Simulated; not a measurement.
# What other settings do to the phonons of TePtS monolayer, Janus, part 2 of 2

Wanted: the effect of changed and faulty phonon settings on TePtS monolayer, Janus.

DFT LDA, scalar-relativistic, plane waves, PAW.

So far, highest frequency on the path or at a solved wavevector (cm⁻¹): step 3 (the dispersion) 301.

### Step 4. Test: a smaller cell

The change under test: a smaller cell. A smaller cell should stiffen most modes. Against the base run the input also has a 2×2×1 q mesh, its own field response in place of the typed tensors and a cap on SCF iterations.

input.yaml reads:

```yaml
crystal:
  lattice:
    - [3.545150914, 0.0, 0.0]
    - [-1.772575457, 3.0701907517, 0.0]
    - [0.0, 0.0, 28.5]
  atoms:
    - { symbol: Pt, position: [0.0, 0.0, 0.3351372719] }
    - { symbol: S, position: [0.3333333333, 0.6666666667, 0.3740083472] }
    - { symbol: Te, position: [0.6666666667, 0.3333333333, 0.2875210475] }
  periodic: [true, true, false]
kpoints:
  mp_grid: { grid: [12, 12, 1] }
hamiltonian:
  xc: lda
scf:
  occupations: { method: fixed }
  max_iter: 50
output:
  eigenvalues: true
phonons:
  method: dfpt
  dielectric: true
  qmesh: [2, 2, 1]
  temperatures: { t_max: 1000, t_step: 50 }
  qpath:
    path:
      - [0.0, 0.0, 0.0]
      - [0.5, 0.0, 0.0]
      - [0.33333333, 0.33333333, 0.0]
      - [0.0, 0.0, 0.0]
    npoints: 10
  isolated: true
```

Run with:

```bash
$ dft run input.yaml --threads 8 --pin off --max-ram 14336MiB --backend cpu --events-out ev --progress --plain --runs-dir out
```

Numbers of over 12 decimals in the logs are rounded to 6 here.

The log of the run:

```text
[...]
Crystal: 3 atoms, lattice volume = 310.202 Å³
Basis set: ecut = 420 eV, 5981 PW (Γ), exchange–correlation on 48×48×384 points (8 copies of the dense FFT grid, shifted against one another)
Bands: 24, of which v1, the nominal top of the filled ones, is band 20 counted from 1 (19 counted from 0)
Symmetry: 6 space group operations
k-points: 43 of 144 (irreducible under 2 space group operations, time reversal used)
[...]
SCF iter   1: F=—  HF=-19941.744347 eV  |F-HF|=—  |Δ(HF+E_count)|=         —  Δρ=2.92e-3  dr2=2.68e-2  ethr=1.77e-3  ⟨swp⟩=8.1  Hψ=6431  notcnv=0  defer=86
[...]
SCF iter  14: F=-19941.736833 eV  HF=-19941.736833 eV  |F-HF|=4.18e-10  |Δ(HF+E_count)|=  6.91e-10  Δρ=1.20e-7  dr2=3.31e-11  ethr=1.00e-12  ⟨swp⟩=26.2  Hψ=13380  notcnv=0
SCF 1 converged in 14 iterations: F = -19941.736833 eV  dr2 = 3.31e-11
[...]
Bands: 21, of which v1, the nominal top of the filled ones, is band 20 counted from 1 (19 counted from 0)
k-points: 42 of 144 (irreducible under 2 space group operations, time reversal used)
[...]
Eigensolver: Dense (42 Hₖ)
SCF iter   1: F=—  HF=-19941.726933 eV  |F-HF|=—  |Δ(HF+E_count)|=         —  Δρ=8.46e-5  dr2=4.71e-6  ethr=1.00e-1
[...]
SCF iter   5: F=-19941.726933 eV  HF=-19941.726933 eV  |F-HF|=2.30e-9  |Δ(HF+E_count)|=   3.98e-7  Δρ=2.62e-6  dr2=7.89e-9  ethr=4.34e-9
SCF 1 converged in 5 iterations: F = -19941.726933 eV  dr2 = 7.89e-9
[...]
SCF converged after 14 iterations
Free energy (F): -19941.736833 eV
[...]
Internal energy: -19941.736833 eV  (E = F + TS)
E sigma→0 (E₀):  -19941.736833 eV
Fermi energy:    -5.591174 eV
[...]
--- Band table (eV; the first three rows and the last of 43) ---
  k-point 0: bands = [... 16 lower, -7.6935, -6.2812, -5.5912, -5.5912, -1.8431 (-1.8431°), -1.8431 (-1.8431°), -1.7642, -0.6188]
  k-point 1: bands = [... 16 lower, -7.7353, -6.3588, -5.6699, -5.6111, -2.6544, -2.0777 (-2.0777°), -1.5137, -0.3248]
  k-point 2: bands = [... 16 lower, -8.0431, -6.5148, -5.7685, -5.6635, -3.8202, -2.4601, -1.0747, 0.0538]
  k-point 42: bands = [... 16 lower, -9.0328, -8.1059, -7.6816, -6.2867, -4.5716, -2.9958, -0.0184, 1.0945]
  ° read free of the cell's end (the report's vacuum.weakly_bound_levels)
[...]
ASR residual: 3.296e-4 → 0.000e0 eV/Å²; symmetrization residual: 4.301e-5 eV/Å²
  ASR residual per site (eV/Å²): 2.29e-4 4.08e-5 3.30e-4
  Γ frequencies (cm⁻¹): 0.00 0.00 0.00 228.94 228.94 237.17 352.25 352.43 352.43
  ε∞ (high-frequency dielectric tensor):
        4.778364    -0.000000     0.000000
       -0.000000     4.778364     0.000000
        0.000000     0.000000     1.172450
[...]
8.569171    -0.000000     0.000000
       -0.000000     8.569171     0.000000
        0.000000     0.000000     0.391110
[...]
Born effective charges Z* (e; rows j = field, columns β = displacement):
    site 0:
         1.73273   -0.00000    0.00000
        -0.00000    1.73273    0.00000
         0.00000    0.00000   -0.07837
    site 1:
        -1.94124    0.00000   -0.00000
         0.00000   -1.94124   -0.00000
        -0.00000   -0.00000    0.01357
    site 2:
         0.20851   -0.00000    0.00000
         0.00000    0.20851   -0.00000
         0.00000   -0.00000    0.06481
  Z* charge neutrality: 2.887e-3 e pre-enforcement
  solved inside a basis spanned on kpoints, on 12×12×1 k-points, its susceptibility summed on 16×16×1: ε∞ is read to err by 1.8e-2, Z* by 2.0e-2 e (field_mesh: kpoints solves on kpoints); Z* is corrected for what the basis lacks
  optical modes at Γ without the LO–TO term, one row a degenerate level:
      ω (cm⁻¹)  modes    IR ((D/Å)²/amu)
        228.94      2             0.1275
        237.17      1             0.0013
        352.25      1             0.0004
        352.43      2             6.0219
--- Phonons (arbitrary-q DFPT): 2 irreducible q on the 2×2×1 mesh ---
[...]
interpolated dispersion: 31 rows × 9 modes
[...]
```

Wall time 2.1 min (8 threads of Arm Neoverse V1, shared host); peak memory 1.8 GiB; 15 min of CPU time.

The run finished. A setting was moved off its sound value on purpose, so it serves as a test and not as the result.

The fault put into the input: a cell 5 % too short on each side.

### Step 5. Test: Methfessel-Paxton smearing 0.05 eV

The change under test: Methfessel-Paxton smearing 0.05 eV. Smearing changes how the states near the Fermi level or the gap screen a displacement. Against the base run the input also has a 2×2×1 q mesh and no typed dielectric and Born tensors.

input.yaml: that of step 4 with these lines changed.

```diff
@@ -2,5 +2,5 @@
   lattice:
-    - [3.545150914, 0.0, 0.0]
-    - [-1.772575457, 3.0701907517, 0.0]
-    - [0.0, 0.0, 28.5]
+    - [3.7317378042, 0.0, 0.0]
+    - [-1.8658689021, 3.2317797387, 0.0]
+    - [0.0, 0.0, 30.0]
   atoms:
@@ -15,4 +15,3 @@
 scf:
-  occupations: { method: fixed }
-  max_iter: 50
+  occupations: { method: methfessel_paxton, width: 0.05 }
 output:
@@ -21,3 +20,2 @@
   method: dfpt
-  dielectric: true
   qmesh: [2, 2, 1]
@@ -31,2 +29 @@
     npoints: 10
-  isolated: true
```

The log of the run:

```text
[...]
Crystal: 3 atoms, lattice volume = 361.805 Å³
Basis set: ecut = 420 eV, 7109 PW (Γ), exchange–correlation on 50×50×432 points (8 copies of the dense FFT grid, shifted against one another)
Bands: 24, of which v1, the nominal top of the filled ones, is band 20 counted from 1 (19 counted from 0)
Symmetry: 6 space group operations
k-points: 19 of 144 (time reversal used)
[...]
SCF iter   1: F=—  HF=-19942.424573 eV  |F-HF|=—  |Δ(HF+E_count)|=         —  Δρ=2.92e-3  dr2=5.91e-2  ethr=1.77e-3  ⟨swp⟩=15.6  Hψ=3962  notcnv=0
[...]
SCF iter  12: F=-19942.416112 eV  HF=-19942.416112 eV  |F-HF|=2.18e-11  |Δ(HF+E_count)|=  1.09e-11  S|Δr|=    0.00e0  Δρ=3.10e-8  dr2=7.78e-12  ethr=1.00e-12  ⟨swp⟩=12.3  Hψ=3805  notcnv=0
SCF 1 converged in 12 iterations: F = -19942.416112 eV  dr2 = 7.78e-12
[...]
WARN: eigensolver did not converge (k=0): 1 band(s) unlocked after 2 eigensolves, warm-restarted (20 sweeps on the last) at ethr=1.93e-12 eV (storage-precision floor; scheduled 1.00e-12 eV) (lowest unlocked band 23, counted from 0; max residual 3.17e-5 eV among the unlocked bands, 3.17e-5 eV over every band; other slots of this pass that fall short are told together in one closing line; warning suppressed until the next SCF loop or pass starts)
WARN: eigensolver did not converge in 13 slots of this pass, the one above among them; of largest residual over every band (k=15): 1 band(s) unlocked (lowest unlocked band 23, counted from 0; max residual 1.10e-3 eV among the unlocked bands, 1.10e-3 eV over every band); of lowest unlocked band (k=0): band 23
[...]
SCF converged after 12 iterations
Stability not checked: this state was not tested for a lower state beside it, because cold or Methfessel-Paxton smearing, or corrected tetrahedra, fill the levels in a way that the test cannot read (fill_not_monotonic; see scf.lower_state_search)
Free energy (F): -19942.416112 eV
[...]
Internal energy: -19942.416112 eV  (E = F + TS)
E sigma→0 (E₀):  -19942.416112 eV
Fermi energy:    -5.281324 eV
Step filling:    the computed levels leave a gap of 0.8530 eV = 17.1 smearing widths at the electron count; against every level under it full and every level over it empty, smearing changes F+E_penalty+E_count by +2.38e-32 meV and its σ→0 estimate by -8.47e-31 meV
[...]
--- Band table (eV; the first three rows and the last of 19) ---
  k-point 0: bands = [... 16 lower, -7.5130, -6.2166, -5.7563, -5.7563, -2.6725 (-2.6725°), -2.6725 (-2.6725°), -1.7946, -0.6717]
  k-point 1: bands = [... 16 lower, -7.5922, -6.3203, -5.7747, -5.7682, -3.2556, -2.8224, -1.5783, -0.4482]
  k-point 2: bands = [... 16 lower, -7.9100, -6.4605, -5.9038, -5.7290, -4.2100, -3.0867, -1.1285, -0.1365]
  k-point 18: bands = [... 16 lower, -8.9734, -7.9411, -7.2168, -6.7576, -4.8575, -3.5340, -0.5318, 1.2703]
  ° read free of the cell's end (the report's vacuum.weakly_bound_levels)
[...]
ASR residual: 1.083e-4 → 0.000e0 eV/Å²; symmetrization residual: 3.177e-5 eV/Å²
  ASR residual per site (eV/Å²): 1.08e-4 1.18e-5 2.21e-5
  Γ frequencies (cm⁻¹): 0.00 0.00 0.00 176.95 176.95 187.91 263.57 263.57 301.12
--- Phonons (arbitrary-q DFPT): 2 irreducible q on the 2×2×1 mesh ---
[...]
interpolated dispersion: 31 rows × 9 modes
[...]
zero-point energy: 0.100344 eV/cell   skipped modes (ω ≤ 0): 3   left out of the sums: 8.33e-4 of the cell's modes: C_V's classical limit lies that fraction below 3 k_B per atom; for a crystal, a wire or a layer, F and S can be off by more, and a phonons.interpolated_qmesh denser along its periods is the remedy for the sampling
```

It took 1.8 min on 8 threads; peak memory 1.7 GiB.

This step gave:

* sum-rule residual before enforcement: 1.08e-4 eV/Å²
* lowest frequency on the path: 0 cm⁻¹
* mean frequency: 180 cm⁻¹
* lowest mode on the q mesh (acoustic modes at Γ apart): 72.14 cm⁻¹
* zero-point energy per atom: 33.45 meV
* heat capacity at 300 K: 23.18 J/(mol atoms K)
* vibrational entropy at 300 K: 33.26 J/(mol atoms K)

Frequencies (cm⁻¹) solved at each irreducible wavevector; negative means imaginary. Frequencies by wavevector, by row:

```csv
q in reciprocal lattice units,star,mode 1,mode 2,mode 3,mode 4,mode 5,mode 6,mode 7,mode 8,mode 9
0 0 0,1,0,0,0,176.9,176.9,187.9,263.6,263.6,301.1
0 -0.5 0,3,72.1,87.2,126.5,178.5,187.4,199,253.6,265.9,297.1
```

Without the LO-TO term. Patterns of degenerate modes are one choice out of their space. The modes at Γ (shares of kinetic energy by element, %):

```csv
mode,frequency (cm⁻¹),symmetry,Pt %,S %,Te %
1,0.0,acoustic,55,9,36
2,0.0,acoustic,55,9,36
3,0.0,acoustic,55,9,36
4,176.9,E,27,9,64
5,176.9,E,27,9,64
6,187.9,A1,33,3,64
7,263.6,E,18,82,0
8,263.6,E,18,82,0
9,301.1,A1,12,88,0
```

With Methfessel-Paxton smearing 0.05 eV the modes at Γ move by less than 0.1 cm⁻¹. The gap is many times the width, so the smearing changes the occupations by next to nothing.

### Step 6. Test: a typed displacement of 0.03 Å

The change under test: a typed displacement of 0.03 Å. A short step drowns in force noise and a long one picks up anharmonic terms. Against the base run the input also has finite displacements, to which this key belongs, in place of linear response, in a 2×2×1 supercell and no typed dielectric and Born tensors.

input.yaml: that of step 5 with these lines changed.

```diff
@@ -15,3 +15,3 @@
 scf:
-  occupations: { method: methfessel_paxton, width: 0.05 }
+  occupations: { method: fixed }
 output:
@@ -19,4 +19,4 @@
 phonons:
-  method: dfpt
-  qmesh: [2, 2, 1]
+  method: fd
+  supercell: [2, 2, 1]
   temperatures: { t_max: 1000, t_step: 50 }
@@ -29 +29,2 @@
     npoints: 10
+  amplitude: 0.03
```

The log of the run:

```text
[...]
Crystal: 12 atoms, lattice volume = 1447.219 Å³
Basis set: ecut = 420 eV, 28265 PW (Γ)
Bands: 96, of which v1, the nominal top of the filled ones, is band 80 counted from 1 (79 counted from 0)
Symmetry: 24 space group operations
k-points: 7 of 36 (time reversal used)
[...]
SCF iter   1: F=—  HF=-79769.664572 eV  |F-HF|=—  |Δ(HF+E_count)|=         —  Δρ=2.44e-7  dr2=6.88e-10  ethr=6.25e-12  ⟨swp⟩=3.0  Hψ=1678  notcnv=0
[...]
SCF iter   2: F=-79769.664572 eV  HF=-79769.664572 eV  |F-HF|=1.31e-10  |Δ(HF+E_count)|=  5.24e-10  Δρ=1.31e-7  dr2=3.84e-10  ethr=1.00e-12  ⟨swp⟩=5.9  Hψ=2258  notcnv=0
SCF 1 converged in 2 iterations: F = -79769.664572 eV  dr2 = 3.84e-10
[...]
Symmetry: 2 space group operations
k-points: 13 of 36 (time reversal used)
iter 1 solved again at ethr=2.98e-6 eV; its pass at ethr=3.10e-3 eV (dr2=4.76e-3 eV) is discarded
[...]
SCF iter  12: F=-79769.656626 eV  HF=-79769.656626 eV  |F-HF|=2.76e-10  |Δ(HF+E_count)|=  5.82e-11  Δρ=3.12e-8  dr2=2.00e-11  ethr=1.00e-12  ⟨swp⟩=6.8  Hψ=5350  notcnv=0
SCF 2 converged in 12 iterations: F = -79769.656626 eV  dr2 = 2.00e-11
[...]
SCF iter  10: F=-79769.656435 eV  HF=-79769.656435 eV  |F-HF|=2.91e-10  |Δ(HF+E_count)|=  8.73e-11  Δρ=4.23e-8  dr2=5.37e-11  ethr=1.00e-12  ⟨swp⟩=7.1  Hψ=5180  notcnv=0
SCF 3 converged in 10 iterations: F = -79769.656435 eV  dr2 = 5.37e-11
[...]
SCF iter  12: F=-79769.661003 eV  HF=-79769.661003 eV  |F-HF|=1.46e-11  |Δ(HF+E_count)|=  8.73e-11  Δρ=2.29e-8  dr2=8.00e-12  ethr=1.00e-12  ⟨swp⟩=6.7  Hψ=5099  notcnv=0
SCF 4 converged in 12 iterations: F = -79769.661003 eV  dr2 = 8.00e-12
[...]
SCF iter   8: F=-79769.660749 eV  HF=-79769.660749 eV  |F-HF|=7.28e-11  |Δ(HF+E_count)|=  1.02e-10  Δρ=8.09e-8  dr2=8.86e-11  ethr=1.00e-12  ⟨swp⟩=5.8  Hψ=6555  notcnv=0
SCF 5 converged in 8 iterations: F = -79769.660749 eV  dr2 = 8.86e-11
[...]
SCF iter  12: F=-79769.659614 eV  HF=-79769.659614 eV  |F-HF|=3.20e-10  |Δ(HF+E_count)|=  2.18e-10  Δρ=4.17e-8  dr2=4.45e-11  ethr=1.00e-12  ⟨swp⟩=6.8  Hψ=5444  notcnv=0
SCF 6 converged in 12 iterations: F = -79769.659614 eV  dr2 = 4.45e-11
[...]
SCF iter   9: F=-79769.660028 eV  HF=-79769.660028 eV  |F-HF|=1.16e-10  |Δ(HF+E_count)|=  2.33e-10  Δρ=2.46e-8  dr2=1.03e-11  ethr=1.00e-12  ⟨swp⟩=6.4  Hψ=5082  notcnv=0
SCF 7 converged in 9 iterations: F = -79769.660028 eV  dr2 = 1.03e-11
[...]
SCF converged after 2 iterations
Free energy (F): -79769.664572 eV
[...]
Internal energy: -79769.664572 eV  (E = F + TS)
E sigma→0 (E₀):  -79769.664572 eV
Fermi energy:    -5.710425 eV
[...]
--- Forces (eV/Å), atoms counted from 1 ---
  atom   1  Pt     0.00000000    -0.00000000     0.00012324
  atom   2  S     -0.00000000     0.00000000    -0.00028513
  atom   3  Te     0.00000000    -0.00000000    -0.00035145
  atom   4  Pt     0.00000000    -0.00000000     0.00012324
  atom   5  S      0.00000000     0.00000000    -0.00028513
  atom   6  Te    -0.00000000    -0.00000000    -0.00035145
  atom   7  Pt    -0.00000000    -0.00000000     0.00012324
  atom   8  S     -0.00000000     0.00000000    -0.00028513
  atom   9  Te     0.00000000    -0.00000000    -0.00035145
  atom  10  Pt    -0.00000000    -0.00000000     0.00012324
  atom  11  S     -0.00000000     0.00000000    -0.00028513
  atom  12  Te     0.00000000    -0.00000000    -0.00035145
  max |Σ_I F_I| component: 2.05e-3 eV/Å
--- Band table (eV; the first three rows and the last of 7) ---
  k-point 0: bands = [... 76 lower, -7.1364, -6.2166, -5.7563, -5.7563, -3.5170, -3.5170, -3.5170, -3.1124, ... 12 higher]
  k-point 1: bands = [... 76 lower, -6.8545, -6.3203, -5.7747, -5.7682, -3.7662, -3.7662, -3.7252, -3.3377, ... 12 higher]
  k-point 2: bands = [... 76 lower, -6.4604, -6.3947, -5.9037, -5.7289, -4.3878, -4.3878, -4.2100, -4.1960, ... 12 higher]
  k-point 6: bands = [... 76 lower, -6.7414, -5.7606, -5.7606, -5.7606, -4.8574, -4.2975, -4.2975, -4.2975, ... 12 higher]
  ° read free of the cell's end (the report's vacuum.weakly_bound_levels)
  °? not known for the slab's own: over its row's bound_up_to_ev there, or no deeper under its free states than its continued_xc_part_ev in size
--- Phonons: 6 displaced members + reference (amplitude 0.03 Å, Σ member SCF iterations 63) ---
  symmetry images taken by strict's conditions (phonons.symmetry_images: auto; settled by no image being taken that strict refuses); asymmetry of the core-correction force 2.2e-5 eV/Å at the most on a site, 9.8e-5 eV/Å summed over every site of the supercell
  ASR residual: 1.147e-2 → 0.000e0 eV/Å²; symmetrization residual: 1.793e-3 eV/Å²
  largest component of a force at the reference: 3.5e-4 eV/Å
  ASR residual per site (eV/Å²): 9.23e-4 4.87e-3 1.15e-2
  Γ frequencies (cm⁻¹): 0.00 0.00 0.00 177.15 177.15 188.11 263.85 263.85 301.26
[...]
```

The job ended after 2.9 min (8 threads; peak memory 5.1 GiB).

This step gave:

- atoms in the supercell: 12
- sum-rule residual before enforcement: 0.01147 eV/Å²
- highest frequency on the path or at a solved wavevector: 301.3 cm⁻¹
- mean frequency: 180.1 cm⁻¹
- highest optical mode at the zone centre (no LO-TO term): 301.3 cm⁻¹
- lowest optical zone-centre mode: 177.2 cm⁻¹
- zero-point energy per atom: 33.48 meV
- vibrational entropy at 300 K: 33.24 J/(mol atoms K)

Without the LO-TO term. Patterns of degenerate modes are one choice out of their space. The modes at Γ (shares of kinetic energy by element, %):

| mode | frequency (cm⁻¹) | symmetry | Pt % | S % | Te % |
| --- | --- | --- | --- | --- | --- |
| 1 | 0.0 | acoustic | 55 | 9 | 36 |
| 2 | 0.0 | acoustic | 55 | 9 | 36 |
| 3 | 0.0 | acoustic | 55 | 9 | 36 |
| 4 | 177.2 | E | 27 | 9 | 64 |
| 5 | 177.2 | E | 27 | 9 | 64 |
| 6 | 188.1 | A1 | 33 | 3 | 64 |
| 7 | 263.9 | E | 18 | 82 | 0 |
| 8 | 263.9 | E | 18 | 82 | 0 |
| 9 | 301.3 | A1 | 12 | 88 | 0 |

With finite displacements and a typed displacement of 0.03 Å in place of linear response, the modes at Γ move by up to 0.3 cm⁻¹.

### Step 7. Outcome

| Property | Result |
| --- | --- |
| highest optical mode at the zone centre (no LO-TO term), base | 301 cm⁻¹ |
| lowest optical zone-centre mode, base | 177 cm⁻¹ |
| highest optical mode at the zone centre (no LO-TO term), Methfessel-Paxton smearing 0.05 eV | 301 cm⁻¹ |
| lowest optical zone-centre mode, Methfessel-Paxton smearing 0.05 eV | 177 cm⁻¹ |
| highest optical mode at the zone centre (no LO-TO term), a typed displacement of 0.03 Å | 301 cm⁻¹ |
| lowest optical zone-centre mode, a typed displacement of 0.03 Å | 177 cm⁻¹ |

**Reading.** Of the tests that ran, the largest move (88.9 cm⁻¹) comes with a smaller cell. With a smaller cell the modes at Γ move by up to 88.9 cm⁻¹, and the result is not to be trusted. With Methfessel-Paxton smearing 0.05 eV the modes at Γ move by less than 0.1 cm⁻¹. The gap is many times the width, so the smearing changes the occupations by next to nothing. With finite displacements and a typed displacement of 0.03 Å in place of linear response, the modes at Γ move by up to 0.3 cm⁻¹. In a sheet or slab the interpolated bending branch near Γ is rough, since the rotational sum rule isn't imposed. Dielectric tensors refer to the cell with its vacuum. The program warns that the interpolation holds no quadrupole term, so branches close to Γ can be off in this crystal. Spin-orbit coupling is left out, which can matter for the heavy elements here. The starting cell was built on a prototype and not taken from a measurement. These are harmonic frequencies at zero temperature: anharmonic shifts, linewidths and thermal expansion are left out.

[Logs are printed without paths, hosts, clocks, repeated set-up lines and the standing remarks that a program may print on its own settings, such as how far it seeks lower states.]

[Hosts, paths, dates, database ids (printed as entryN), source tags and the programs' standing remarks are cut or masked in the printed files.]
